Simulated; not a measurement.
Records of electronic-structure calculations.

```
! title: The stack of 2H-TaSeTe under 1T-ZrS2, shifted by two thirds of the diagonal under a gate
! method: plane-wave DFT, PBE-D3(BJ), built-in PAW (and 1 further level or step)
! program: unnamed code
! settings of one run: cutoff 420 eV, 48×48×1 k-mesh, Fermi-Dirac occupations, smearing width 0.02585 eV, 2 layers, gates one, above, added electrons 0, PAW set soft 2, distance from the layer to a gate 4 Å
! cost: 10 runs, 40 min in all on 4 threads of Arm Neoverse V1, shared host (the runs of this entry)
! notes: The program’s warnings: xc potential rough in thin density. The first relaxation ran with spin and lost its moment, and the later runs have none; other magnetic states were not tried. Spin-orbit coupling is left out, which matters for the bands of elements this heavy.
! gap with uncharged gates: none
! gate voltage at 15×10¹³ holes per cm²: -9.66 V
! gate voltage at 15×10¹³ electrons per cm²: +8.47 V
! total capacitance near 11.5×10¹³ holes per cm²: 2.63 µF/cm²
CELL_PARAMETERS angstrom
3.58762 0.00000 0.00000
-1.79381 3.10697 0.00000
0.00000 0.00000 49.68628
ATOMIC_POSITIONS crystal
Te 0.33333 0.66667 0.40152
Ta 0.00000 0.00000 0.43983
Se 0.33333 0.66667 0.47145
S 0.33333 0.66667 0.53869
Zr 0.66667 0.33333 0.56861
S 0.00000 0.00000 0.59848
```

[Logs are printed without paths, hosts, clocks, repeated set-up lines and the standing remarks that a program may print on its own settings, such as how far it seeks lower states.]

[Hosts, paths, dates, database ids (printed as entryN), source tags and the programs' standing remarks are cut or masked in the printed files.]

[Maps of the electrostatic potential energy from the program leave out the sawtooth potential of an applied field or a dipole correction, so their vacuum need not be flat; planar profiles and work functions include it.]
